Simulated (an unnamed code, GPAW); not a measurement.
# stanene bilayer, AA': converging a work function, part 2 of 2

Wanted: a convergence study on the slab stanene bilayer, AA'.

GPAW 26.7.0 and the unnamed code; unnamed-code plane waves; layer without images along its normal, relaxation of atoms and in-plane cell, with D3(BJ) dispersion (the session's first sound run).

So far, upper work function (eV): step 3 (plane waves, PBE) 4.49.

### 4. Cutoff 200

Level of this step: GPAW, PAW setups; slab in vacuum (GPAW).

The cutoff limits how sharply the smooth valence waves can vary, which tells mostly near the atoms.

Contents of run.py:

```python
import json
import numpy as np
from ase import Atoms
from gpaw import GPAW, PW

slab = Atoms(
    ['Sn', 'Sn', 'Sn', 'Sn'],
    positions=[
        [2.29853, 1.32706, 9.00000],
        [-0.00000, 2.65411, 10.01953],
        [-0.00000, 2.65411, 12.96125],
        [2.29853, 1.32706, 13.98077]],
    cell=[[4.59706, 0.0, 0.0], [-2.29853, 3.98117, 0.0], [0.0, 0.0, 22.9808]],
    pbc=[True, True, False])

slab.calc = GPAW(mode=PW(200), xc='PBE', kpts={'size': (9, 9, 1), 'gamma': True},
                 occupations={'name': 'fermi-dirac', 'width': 0.05}, nbands='200%',
                 convergence={'density': 1e-05}, maxiter=200,
                 poissonsolver={'dipolelayer': 'xy'},
                 symmetry={'tolerance': 1e-3}, txt='slab.txt')
result = {}
energy = slab.get_potential_energy()
fermi = slab.calc.get_fermi_level()
v = slab.calc.get_electrostatic_potential().mean((0, 1)) - fermi
n = slab.calc.get_pseudo_density().mean((0, 1))
L = slab.cell[2, 2]
z = np.arange(len(v)) * L / len(v)
low, high = slab.positions[:, 2].min(), slab.positions[:, 2].max()
below, above = np.interp([low - 6.8, high + 6.8], z, v)
slopes = [np.interp(x, z, np.gradient(v, z)) for x in (low - 6.8, high + 6.8)]
eps = np.array([[slab.calc.get_eigenvalues(k, s) for k in range(len(slab.calc.get_ibz_k_points()))]
                for s in range(slab.calc.get_number_of_spins())]) - fermi
top, bottom = eps[eps < 0].max(), eps[eps > 0].min()
dipole = slab.get_dipole_moment()[2]
print(f'energy {energy:.4f} eV, Fermi level {fermi:.4f} eV, dipole {dipole:.5f} e A')
print(f'potential 6.8 A off the faces, from the Fermi level: lower {below:.4f} eV, upper {above:.4f} eV')
print(f'slope of the potential there: lower {slopes[0]:.5f}, upper {slopes[1]:.5f} eV/A')
print(f'nearest levels on the mesh: {top:.4f} and {bottom:.4f} eV')
print('magnetic moment', round(slab.get_magnetic_moment(), 3))
result.update(energy=energy, fermi=fermi, dipole=dipole, below=below, above=above, slopes=slopes, edges=[top, bottom],
              z=z.tolist(), v=v.tolist(), n=n.tolist(), positions=slab.positions.tolist(),
              forces=slab.get_forces(apply_constraint=False).tolist(), moments=slab.get_magnetic_moments().tolist())
json.dump(result, open('result.json', 'w'))
```

Run with:

```
$ OMP_NUM_THREADS=1 OPENBLAS_NUM_THREADS=1 python run.py
```

The program printed:

```text
energy -10.9819 eV, Fermi level -1.5798 eV, dipole -0.00026 e A
potential 6.8 A off the faces, from the Fermi level: lower 4.4985 eV, upper 4.5019 eV
slope of the potential there: lower -0.00058, upper 0.00058 eV/A
nearest levels on the mesh: -0.0074 and 0.0958 eV
magnetic moment 0.0
```

The run finished. A setting was moved off its sound value on purpose, so it serves as a test and not as the result.

The fault put into the input: a cutoff under that of the base run: the energy of the cell lies 3.3 eV from the base value (ecut = 200).

Side by side:

```tsv
quantity	this run	sound run	difference
upper work function (eV)	4.5019	4.4930	0.00886
lower work function (eV)	4.4985	4.4896	0.00887
```

### 5. Cutoff 300

The cutoff limits how sharply the smooth valence waves can vary, which tells mostly near the atoms.

run.py, as its differences from that of step 4:

```diff
@@ -15,3 +15,3 @@
 
-slab.calc = GPAW(mode=PW(200), xc='PBE', kpts={'size': (9, 9, 1), 'gamma': True},
+slab.calc = GPAW(mode=PW(300), xc='PBE', kpts={'size': (9, 9, 1), 'gamma': True},
                  occupations={'name': 'fermi-dirac', 'width': 0.05}, nbands='200%',
```

The program printed:

```text
energy -12.4763 eV, Fermi level -1.5793 eV, dipole -0.00026 e A
potential 6.8 A off the faces, from the Fermi level: lower 4.4929 eV, upper 4.4962 eV
slope of the potential there: lower -0.00012, upper 0.00012 eV/A
nearest levels on the mesh: -0.0073 and 0.0954 eV
magnetic moment 0.0
```

The run finished. A setting was moved off its sound value on purpose, so it serves as a test and not as the result.

The fault put into the input: a cutoff under that of the base run: the energy of the cell lies 1.8 eV from the base value (ecut = 300).

The two runs compared:

```tsv
quantity	this run	sound run	difference
upper work function (eV)	4.4962	4.4930	0.00324
lower work function (eV)	4.4929	4.4896	0.00324
```

### 6. Cutoff 700: ecut = 700

The cutoff limits how sharply the smooth valence waves can vary, which tells mostly near the atoms.

run.py, as its differences from that of step 5:

```diff
@@ -15,3 +15,3 @@
 
-slab.calc = GPAW(mode=PW(300), xc='PBE', kpts={'size': (9, 9, 1), 'gamma': True},
+slab.calc = GPAW(mode=PW(700), xc='PBE', kpts={'size': (9, 9, 1), 'gamma': True},
                  occupations={'name': 'fermi-dirac', 'width': 0.05}, nbands='200%',
```

The program printed:

```text
energy -14.7471 eV, Fermi level -1.5788 eV, dipole -0.00026 e A
potential 6.8 A off the faces, from the Fermi level: lower 4.4891 eV, upper 4.4924 eV
slope of the potential there: lower -0.00001, upper 0.00001 eV/A
nearest levels on the mesh: -0.0072 and 0.0947 eV
magnetic moment 0.0
```

This step gave:

```yaml
levels_nearest_the_fermi_level_on_the_mesh: -0.007205, 0.09468 eV from the Fermi level
upper_work_function: 4.492 eV
lower_work_function: 4.489 eV
```

The electrostatic potential energy of an electron (without an applied field's), less the Fermi level, planar mean oscillates, so the rows of the table below give means over windows of 1 Å about each position, cut where the curve ends. Its maxima inside the range that stand out by 2 % of the span (Å: eV): 9.5: -9.60, 11.5: 3.20, 13.5: -9.60. Its minima: 9.1: -10.6, 9.9: -10.7, 13.1: -10.7, 13.9: -10.6.

The electrostatic potential energy of an electron (without an applied field's), less the Fermi level, planar mean by z; means over each step:

```tsv
z (Å)	electrostatic potential energy of an electron (without an applied field's), less the Fermi level, planar mean (eV)
0	4.49
1	4.49
2	4.49
3	4.49
4	4.49
5	4.49
6	4.46
7	4.21
8	1.37
9	-8.75
10	-8.92
11	1.10
12	0.966
13	-9.03
14	-8.63
15	1.51
16	4.22
17	4.47
18	4.49
19	4.49
20	4.49
21	4.49
22	4.49
```

The pseudo valence density, planar mean oscillates, so the rows of the table below give means over windows of 0.96 Å about each position, cut where the curve ends. Its maxima inside the range that stand out by 2 % of the span (Å: e/Å³): 9.10: 0.834, 10.05: 0.841, 12.93: 0.841, 13.88: 0.834. Its minima: 9.58: 0.543, 11.49: 0.0585, 13.41: 0.543.

Table of pseudo valence density, planar mean by z; means over each step:

```tsv
z (Å)	pseudo valence density, planar mean (e/Å³)
4.32	1.3e-5
5.28	1.4e-4
6.24	0.00145
7.20	0.0148
8.16	0.159
9.12	0.675
10.08	0.635
11.04	0.111
12.00	0.126
12.96	0.651
13.92	0.665
14.88	0.136
15.84	0.0129
16.80	0.00127
17.76	1.2e-4
18.72	1.2e-5
```

Force by atom:

```tsv
atom	x (eV/Å)	y (eV/Å)	z (eV/Å)	size
Sn1	0.0000	0.0000	-0.0366	0.0366
Sn2	0.0000	0.0000	-0.0765	0.0765
Sn3	0.0000	0.0000	0.0765	0.0765
Sn4	0.0000	0.0000	0.0366	0.0366
```

The upper face's work function is 4.492 eV, against 4.493 eV in the first plane-wave PBE run at this geometry.

### 7. K mesh 3×3

The mesh in the plane samples the bands: a metal's Fermi level needs it dense, and band edges must lie on it.

run.py, as its differences from that of step 6:

```diff
@@ -15,3 +15,3 @@
 
-slab.calc = GPAW(mode=PW(700), xc='PBE', kpts={'size': (9, 9, 1), 'gamma': True},
+slab.calc = GPAW(mode=PW(400), xc='PBE', kpts={'size': (3, 3, 1), 'gamma': True},
                  occupations={'name': 'fermi-dirac', 'width': 0.05}, nbands='200%',
```

The program printed:

```text
energy -13.7581 eV, Fermi level -1.4198 eV, dipole -0.00026 e A
potential 6.8 A off the faces, from the Fermi level: lower 4.3597 eV, upper 4.3630 eV
slope of the potential there: lower -0.00009, upper 0.00009 eV/A
nearest levels on the mesh: -0.3699 and 0.0362 eV
magnetic moment 0.0
```

The run finished with changed settings (kpts = [3, 3]); it serves as a test.

The two runs compared:

```tsv
quantity	this run	sound run	difference
upper work function (eV)	4.3630	4.4930	-0.130
lower work function (eV)	4.3597	4.4896	-0.130
```

One result that differs is the lower work function, 4.36 eV against 4.49 eV.

### 8. K mesh 5×5

The mesh in the plane samples the bands: a metal's Fermi level needs it dense, and band edges must lie on it.

run.py, as its differences from that of step 7:

```diff
@@ -15,3 +15,3 @@
 
-slab.calc = GPAW(mode=PW(400), xc='PBE', kpts={'size': (3, 3, 1), 'gamma': True},
+slab.calc = GPAW(mode=PW(400), xc='PBE', kpts={'size': (5, 5, 1), 'gamma': True},
                  occupations={'name': 'fermi-dirac', 'width': 0.05}, nbands='200%',
```

The program printed:

```text
energy -14.2006 eV, Fermi level -1.6597 eV, dipole -0.00026 e A
potential 6.8 A off the faces, from the Fermi level: lower 4.5745 eV, upper 4.5778 eV
slope of the potential there: lower -0.00008, upper 0.00008 eV/A
nearest levels on the mesh: -0.0583 and 0.3778 eV
magnetic moment 0.0
```

The run finished with changed settings (kpts = [5, 5]); it serves as a test.

The two runs compared:

```tsv
quantity	this run	sound run	difference
upper work function (eV)	4.5778	4.4930	0.0848
lower work function (eV)	4.5745	4.4896	0.0848
```

One result that differs is the lower work function, 4.57 eV against 4.49 eV.

### 9. K mesh 14×14: kpts = [14, 14]

The mesh in the plane samples the bands: a metal's Fermi level needs it dense, and band edges must lie on it.

run.py, as its differences from that of step 8:

```diff
@@ -15,3 +15,3 @@
 
-slab.calc = GPAW(mode=PW(400), xc='PBE', kpts={'size': (5, 5, 1), 'gamma': True},
+slab.calc = GPAW(mode=PW(400), xc='PBE', kpts={'size': (14, 14, 1), 'gamma': True},
                  occupations={'name': 'fermi-dirac', 'width': 0.05}, nbands='200%',
```

The program printed:

```text
energy -14.2573 eV, Fermi level -1.5750 eV, dipole -0.00026 e A
potential 6.8 A off the faces, from the Fermi level: lower 4.4855 eV, upper 4.4889 eV
slope of the potential there: lower -0.00009, upper 0.00009 eV/A
nearest levels on the mesh: -0.0426 and 0.0482 eV
magnetic moment 0.0
```

Numbers from this step:

- levels nearest the Fermi level on the mesh: -0.04257, 0.04824 eV from the Fermi level
- upper work function: 4.489 eV
- lower work function: 4.486 eV

The upper face's work function is 4.489 eV, against 4.493 eV in the first plane-wave PBE run at this geometry.

### 10. Scheme Fermi-Dirac, smearing 0.3

Smearing changes the occupations near the Fermi level, and with them the level itself. Smearing helps the SCF of a metal converge, but it blurs occupations at band edges near the Fermi level.

run.py, as its differences from that of step 9:

```diff
@@ -15,4 +15,4 @@
 
-slab.calc = GPAW(mode=PW(400), xc='PBE', kpts={'size': (14, 14, 1), 'gamma': True},
-                 occupations={'name': 'fermi-dirac', 'width': 0.05}, nbands='200%',
+slab.calc = GPAW(mode=PW(400), xc='PBE', kpts={'size': (9, 9, 1), 'gamma': True},
+                 occupations={'name': 'fermi-dirac', 'width': 0.3}, nbands='200%',
                  convergence={'density': 1e-05}, maxiter=200,
```

The program printed:

```text
energy -14.3137 eV, Fermi level -1.4903 eV, dipole -0.00026 e A
potential 6.8 A off the faces, from the Fermi level: lower 4.4238 eV, upper 4.4272 eV
slope of the potential there: lower -0.00008, upper 0.00008 eV/A
nearest levels on the mesh: -0.0112 and 0.0371 eV
magnetic moment 0.0
```

This step gave:

```
dipole along the normal                    : -2.59e-4 e·Å
levels nearest the Fermi level on the mesh : -0.01124, 0.03715 eV from the Fermi level
upper work function                        : 4.427 eV
lower work function                        : 4.424 eV
```

The upper face's work function is 4.427 eV, against 4.493 eV in the first plane-wave PBE run at this geometry.

### 11. Result by level

The series side by side:

```tsv
no.	run	upper work function (eV)	lower work function (eV)
1	pw	4.493	4.490
2	cutoff 700	4.492	4.489
3	k mesh 14×14	4.489	4.486
4	scheme Fermi-Dirac, smearing 0.3	4.427	4.424
```

### 12. Without the dipole layer

The dipole layer is taken out and the cell repeats along the normal.

run.py, as its differences from that of step 10:

```diff
@@ -13,8 +13,7 @@
     cell=[[4.59706, 0.0, 0.0], [-2.29853, 3.98117, 0.0], [0.0, 0.0, 22.9808]],
-    pbc=[True, True, False])
+    pbc=[True, True, True])
 
 slab.calc = GPAW(mode=PW(400), xc='PBE', kpts={'size': (9, 9, 1), 'gamma': True},
-                 occupations={'name': 'fermi-dirac', 'width': 0.3}, nbands='200%',
+                 occupations={'name': 'fermi-dirac', 'width': 0.05}, nbands='200%',
                  convergence={'density': 1e-05}, maxiter=200,
-                 poissonsolver={'dipolelayer': 'xy'},
                  symmetry={'tolerance': 1e-3}, txt='slab.txt')
```

The program printed:

```text
energy -14.2527 eV, Fermi level -1.5783 eV, dipole -0.00026 e A
potential 6.8 A off the faces, from the Fermi level: lower 4.4910 eV, upper 4.4916 eV
slope of the potential there: lower -0.00023, upper -0.00006 eV/A
nearest levels on the mesh: -0.0073 and 0.0950 eV
magnetic moment 0.0
```

The run finished with changed settings (dipole = false and pbc_z = true); it serves as a test.

The two runs compared:

```tsv
quantity	this run	sound run	difference
upper work function (eV)	4.4916	4.4930	-0.00135
lower work function (eV)	4.4910	4.4896	0.00135
```

### 13. Side by side

Results are gathered.

This step: comparison of work functions, dipole (GPAW 26.7.0).

Ladder, by row:

```tsv
step	code	work function, upper (eV)	work function, lower (eV)	dipole (e Å)
pw	GPAW	4.493	4.49	-2.58e-4
ecut200	GPAW	4.502	4.499	-2.58e-4
ecut300	GPAW	4.496	4.493	-2.58e-4
ecut700	GPAW	4.492	4.489	-2.58e-4
k3	GPAW	4.363	4.36	-2.59e-4
k5	GPAW	4.578	4.574	-2.58e-4
k14	GPAW	4.489	4.486	-2.58e-4
smear	GPAW	4.427	4.424	-2.59e-4
nodip	GPAW	4.492	4.491	-2.58e-4
```

### 14. A changed run

One more run, with changed settings.

This step: GPAW, PAW setups; slab in vacuum (GPAW 26.7.0).

run.py, as its differences from that of step 12:

```diff
@@ -4,2 +4,3 @@
 from gpaw import GPAW, PW
+from gpaw.external import ConstantElectricField
 
@@ -13,3 +14,3 @@
     cell=[[4.59706, 0.0, 0.0], [-2.29853, 3.98117, 0.0], [0.0, 0.0, 22.9808]],
-    pbc=[True, True, True])
+    pbc=[True, True, False])
 
@@ -17,3 +18,5 @@
                  occupations={'name': 'fermi-dirac', 'width': 0.05}, nbands='200%',
-                 convergence={'density': 1e-05}, maxiter=200,
+                 convergence={'density': 1e-05}, maxiter=50,
+                 poissonsolver={'dipolelayer': 'xy'},
+                 external=ConstantElectricField(1.5, [0, 0, 1]),
                  symmetry={'tolerance': 1e-3}, txt='slab.txt')
```

The program printed:

```text
energy -15.3429 eV, Fermi level -2.7093 eV, dipole 1.73088 e A
potential 6.8 A off the faces, from the Fermi level: lower 15.2438 eV, upper -1.3058 eV
slope of the potential there: lower -0.63079, upper 0.01623 eV/A
nearest levels on the mesh: -0.0699 and 0.0029 eV
magnetic moment 0.0
```

The run finished. A setting was moved off its sound value on purpose, so it serves as a test and not as the result.

The fault put into the input: a field far too strong (field = 1.5).

Side by side:

```tsv
quantity	this run	sound run	difference
dipole along the normal (e·Å)	1.7309	-2.585e-4	1.73
```

One result that differs is the dipole along the normal, 1.73 e·Å against -2.6e-4 e·Å.

### 15. What came out

```
work function, both faces : 4.49 eV
dipole along the normal   : -2.6e-4 e Å
```

**Reading.** With plane waves and PBE the work function is 4.49 eV on the upper face and 4.49 eV on the lower. The other smearing (Fermi-Dirac of 0.3 eV in place of Fermi-Dirac of 0.05) moves the two faces by -0.066 and -0.066 eV on the same mesh; a mesh is converged only for its smearing. Over the sound runs of the table the upper face's work function spans 4.427 (smear) to 4.493 eV (pw). The layers' spacing was relaxed with a D3(BJ) dispersion term, which the later single points do not need. The small printed dipole stands for a step of 2.6 meV from the lower to the upper face, and the probes find 3.3 meV; values this small are near the numerical noise of both. The slab is only 5.0 Å thick between its outer nuclei, so the values belong to this film more than to the surface of the bulk metal. The layer's cell and atoms come from the relaxation; spin-orbit coupling and temperature are left out.

[Logs are printed without paths, hosts, clocks, repeated set-up lines and the standing remarks that a program may print on its own settings, such as how far it seeks lower states.]

[Hosts, paths, dates, database ids (printed as entryN), source tags and the programs' standing remarks are cut or masked in the printed files.]
